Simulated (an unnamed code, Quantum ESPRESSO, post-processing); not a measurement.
# Work function of Al(111), 5 layers, one monolayer of Pt on top sites, part 6 of 7

Aim: the work function of each face of Al(111), 5 layers, one monolayer of Pt on top sites, and how it moves with functional, pseudopotentials and boundary condition.

Quantum ESPRESSO 7.5; plane-wave DFT, PBE, GBRV ultrasoft pseudopotentials; geometry and cross-check by the unnamed code with PAW datasets.

So far. Step 11 (Self-consistent run: revPBE, GBRV ultrasoft): The upper face goes from 5.017 eV (PBE, GBRV) to 4.875 eV, a change of -0.143 eV. Step 12 (Ground state: PW91, GBRV ultrasoft): The upper face goes from 5.017 eV (PBE, GBRV) to 5.072 eV, a change of +0.055 eV.

### 13. SCF with pw.x: PBE, SG15 norm-conserving

Level of this step: plane-wave DFT, PBE, SG15 norm-conserving pseudopotentials (Quantum ESPRESSO 7.5).

Input file sg15-pbe.in:

```
&control
  prefix = 'sg15-pbe'
  outdir = './out'
  pseudo_dir = './pseudo'
  calculation = 'scf'
  tprnfor = .true.
/
&system
  ibrav = 0
  nat = 6
  ntyp = 2
  ecutwfc = 60
  ecutrho = 240
  occupations = 'smearing'
  smearing = 'mv'
  degauss = 0.02
  assume_isolated = 'esm'
  esm_bc = 'bc1'
/
&electrons
  conv_thr = 1e-07
  mixing_beta = 0.4
  electron_maxstep = 120
  mixing_mode = 'local-TF'
/
ATOMIC_SPECIES
  Al  26.9815  Al_ONCV_PBE-1.2.upf
  Pt  195.0840  Pt_ONCV_PBE-1.2.upf
CELL_PARAMETERS angstrom
  2.86378246382125 0.00000000000000 0.00000000000000
  1.43189123191063 2.48010836458159 0.00000000000000
  0.00000000000000 0.00000000000000 28.35307436090000
ATOMIC_POSITIONS crystal
  Al  0.666666666667 0.666666666667 -0.205867751378
  Al  0.000000000000 0.000000000000 -0.123398084778
  Al  0.333333333333 0.333333333333 -0.040928418078
  Al  0.666666666667 0.666666666667 0.041195424513
  Al  0.000000000000 -0.000000000000 0.122240007002
  Pt  0.000000000000 -0.000000000000 0.205867751378
K_POINTS automatic
  12 12 1 0 0 0
```

Command:

```
> OMP_NUM_THREADS=1 mpirun -n 4 pw.x -nk 4 -in sg15-pbe.in > sg15-pbe.out
```

What it wrote:

```text
[banner, memory and clock lines left out]
Program PWSCF v.7.5 starts
[citation notice left out]

[...]
Message from routine setup:
[...]
bravais-lattice index     =            0
     lattice parameter (alat)  =       5.4118  a.u.
     unit-cell volume          =    1358.9624 (a.u.)^3
     number of atoms/cell      =            6
     number of atomic types    =            2
     number of electrons       =        73.00
     number of Kohn-Sham states=           44
     kinetic-energy cutoff     =      60.0000  Ry
     charge density cutoff     =     240.0000  Ry
     scf convergence threshold =      1.0E-07
     mixing beta               =       0.4000
     number of iterations used =            8  local-TF  mixing
     Exchange-correlation= PBE
                           (   1   4   3   4   0   0   0)

     Effective Screening Medium Method
     Boundary Conditions: Vacuum-Slab-Vacuum
     total charge in unit cell        =   0.0000
     grid points for fit at edges     =        4

[...]
PseudoPot. # 1 for Al read from file:
     ./pseudo/Al_ONCV_PBE-1.2.upf
     Pseudo is Norm-conserving, Zval = 11.0
     Generated using ONCVPSP code by D. R. Hamann
     Using radial grid of  602 points,  4 beta functions with:
                l(1) =   0
                l(2) =   0
                l(3) =   1
                l(4) =   1

     PseudoPot. # 2 for Pt read from file:
     ./pseudo/Pt_ONCV_PBE-1.2.upf
     Pseudo is Norm-conserving, Zval = 18.0
     Generated using ONCVPSP code by D. R. Hamann
     Using radial grid of  602 points,  8 beta functions with:
                l(1) =   0
                l(2) =   0
                l(3) =   1
                l(4) =   1
                l(5) =   2
                l(6) =   2
                l(7) =   3
                l(8) =   3

     atomic species   valence    mass     pseudopotential
     Al               11.00    26.98150     Al( 1.00)
     Pt               18.00   195.08400     Pt( 1.00)

      6 Sym. Ops. (no inversion) found

[...]
number of k points=    19  Marzari-Vanderbilt smearing, width (Ry)=  0.0200
[...]
Dense  grid:    85531 G-vectors     FFT dimensions: (  27,  27, 270)

     Initial potential from superposition of free atoms

     starting charge      72.5655, renormalised to      73.0000

     negative rho (up, down):  2.144E-04 0.000E+00
     Starting wfcs are random

     Self-consistent Calculation

     iteration #  1     ecut=    60.00 Ry     beta= 0.40
     Davidson diagonalization with overlap
     ethr =  1.00E-02,  avg # of iterations = 34.9

     negative rho (up, down):  6.650E-02 0.000E+00

     total energy              =    -917.15979213 Ry
     estimated scf accuracy    <     399.79974971 Ry

     iteration #  2     ecut=    60.00 Ry     beta= 0.40
[...]
negative rho (up, down):  2.673E-02 0.000E+00

[...]
total energy              =    -933.49882133 Ry
     estimated scf accuracy    <      72.35318564 Ry

     iteration #  3     ecut=    60.00 Ry     beta= 0.40
[...]
negative rho (up, down):  1.595E-02 0.000E+00

[...]
total energy              =    -934.69776849 Ry
     estimated scf accuracy    <       6.02653849 Ry

     iteration #  4     ecut=    60.00 Ry     beta= 0.40
[...]
negative rho (up, down):  1.091E-02 0.000E+00

[...]
total energy              =    -934.09295356 Ry
     estimated scf accuracy    <       3.86637686 Ry

     iteration #  5     ecut=    60.00 Ry     beta= 0.40
[...]
negative rho (up, down):  1.419E-02 0.000E+00

[...]
total energy              =    -934.81626115 Ry
     estimated scf accuracy    <      21.19457518 Ry

     iteration #  6     ecut=    60.00 Ry     beta= 0.40
[...]
negative rho (up, down):  1.580E-04 0.000E+00

[...]
total energy              =    -934.43954820 Ry
     estimated scf accuracy    <      26.69541557 Ry

[...]
iteration # 43     ecut=    60.00 Ry     beta= 0.40
[...]
negative rho (up, down):  8.668E-06 0.000E+00

[...]
total energy              =    -934.64337017 Ry
     estimated scf accuracy    <       0.00000828 Ry

     iteration # 44     ecut=    60.00 Ry     beta= 0.40
[...]
negative rho (up, down):  1.077E-05 0.000E+00

[...]
total energy              =    -934.64339869 Ry
     estimated scf accuracy    <       0.00000036 Ry

     iteration # 45     ecut=    60.00 Ry     beta= 0.40
[...]
c_bands:  1 eigenvalues not converged
[...]
negative rho (up, down):  6.134E-06 0.000E+00

[...]
total energy              =    -934.64338707 Ry
     estimated scf accuracy    <       0.00000065 Ry

     iteration # 46     ecut=    60.00 Ry     beta= 0.40
[...]
End of self-consistent calculation

          k = 0.0000 0.0000 0.0000 ( 10753 PWs)   bands (ev):

  -108.0424-107.9649-107.9524-107.9446-107.8549-102.6625 -69.5551 -69.4944
   -69.4944 -69.4599 -69.4378 -69.4344 -69.4344 -69.4313 -69.4313 -69.4253
   -69.4250 -69.4250 -69.3682 -69.3682 -69.3012 -56.7064 -56.6623 -56.6623
   -15.4033 -14.7792 -13.7483 -12.4358 -11.1886 -10.0163  -8.5522  -7.2083
    -7.2083  -6.7053  -5.4874  -5.4874  -5.0767  -3.1814  -1.2925  -0.3213
     0.5930   0.6332   2.2488   2.5754

          k = 0.0000 0.0962 0.0000 ( 10755 PWs)   bands (ev):

  -108.0423-107.9647-107.9522-107.9445-107.8548-102.6616 -69.5550 -69.4955
   -69.4947 -69.4597 -69.4379 -69.4352 -69.4347 -69.4325 -69.4316 -69.4261
   -69.4253 -69.4251 -69.3693 -69.3685 -69.3011 -56.7044 -56.6790 -56.6664
   -15.2364 -14.6129 -13.5822 -12.2626 -10.9866  -9.8488  -8.4258  -7.3169
    -7.0500  -6.6282  -5.8726  -5.5281  -4.7049  -2.9442  -1.1272  -0.1648
     0.7633   0.7877   2.4056   2.6994

[...]
the Fermi energy is    -4.5411 ev

!    total energy              =    -934.64339544 Ry
     estimated scf accuracy    <       0.00000006 Ry
     smearing contrib. (-TS)   =      -0.00009920 Ry
     internal energy E=F+TS    =    -934.64329624 Ry

     The total energy is F=E-TS. E is the sum of the following terms:
     one-electron contribution =   23476.66458813 Ry
     hartree contribution      =  -11816.25904193 Ry
     xc contribution           =    -101.29738438 Ry
     ewald contribution        =  -12493.75145807 Ry

     convergence has been achieved in  46 iterations

     Forces acting on atoms (cartesian axes, Ry/au):

     atom    1 type  1   force =     0.00000000    0.00000000   -0.00108521
     atom    2 type  1   force =     0.00000000    0.00000000    0.00336885
     atom    3 type  1   force =     0.00000000    0.00000000   -0.00249013
     atom    4 type  1   force =     0.00000000    0.00000000   -0.00014738
     atom    5 type  1   force =     0.00000000    0.00000000   -0.00072739
     atom    6 type  2   force =     0.00000000    0.00000000    0.00125223

     Total force =     0.004566     Total SCF correction =     0.001876
     SCF correction compared to forces is large: reduce conv_thr to get better values

[...]
```

This step gave:

* free energy: -12716.4712 eV
* Fermi energy: -4.541 eV
* vacuum line at the upper end of the cell, over the Fermi level: 5.004 eV

The potential energy, planar mean oscillates, so the rows of the table below give means over windows of 2.31 Å about each position, cut where the curve ends. Its maxima inside the range that stand out by 2 % of the span (Å: eV): -4.6: -0.467, -2.3: -0.407, 0.0: -0.497, 2.3: -0.664, 4.6: 0.917. Its minima: -5.9: -20.2, -3.5: -20.3, -1.2: -20.5, 1.2: -20.4, 3.5: -20.6, 5.9: -38.5.

Electrostatic potential energy of an electron; zero at the Fermi level. The potential energy, planar mean by z; means over each step:

```tsv
z (Å)	potential energy, planar mean (eV)
-13.03	4.08
-10.71	4.08
-8.40	3.81
-6.09	-7.41
-3.78	-7.88
-1.47	-7.89
0.84	-7.90
3.15	-7.94
5.46	-14.6
7.77	3.79
10.08	5.00
12.39	5.00
```

The upper face goes from 5.017 eV (PBE, GBRV) to 5.004 eV, a change of -0.013 eV, a small one, from the pseudopotentials and their cutoffs.

### 14. All levels side by side

All levels:

```tsv
level	upper face (eV)	lower face (eV)	dipole (e Å)	CPU time (s)
QE PBE GBRV, sawtooth	5.017	4.074	-0.03702	-
QE PBE GBRV, ESM bc1	5.017	4.068	-	-
QE revPBE GBRV ultrasoft, ESM bc1	4.875	4	-	-
QE PW91 GBRV ultrasoft, ESM bc1	5.072	4.078	-	-
QE PBE SG15 norm-conserving, ESM bc1	5.004	4.078	-	-
unnamed-code PBE PAW, sawtooth (time of the whole relaxation)	5.02	4.07	-0.0373	32.13
```

The times are CPU seconds on a shared host.

(Continued in part 7 of 7.)

[Logs are printed without paths, hosts, clocks, repeated set-up lines and the standing remarks that a program may print on its own settings, such as how far it seeks lower states.]

[Hosts, paths, dates, database ids (printed as entryN), source tags and the programs' standing remarks are cut or masked in the printed files.]

[Maps of the electrostatic potential energy from the unnamed code leave out the sawtooth potential of an applied field or a dipole correction, so their vacuum need not be flat; planar profiles and work functions include it.]
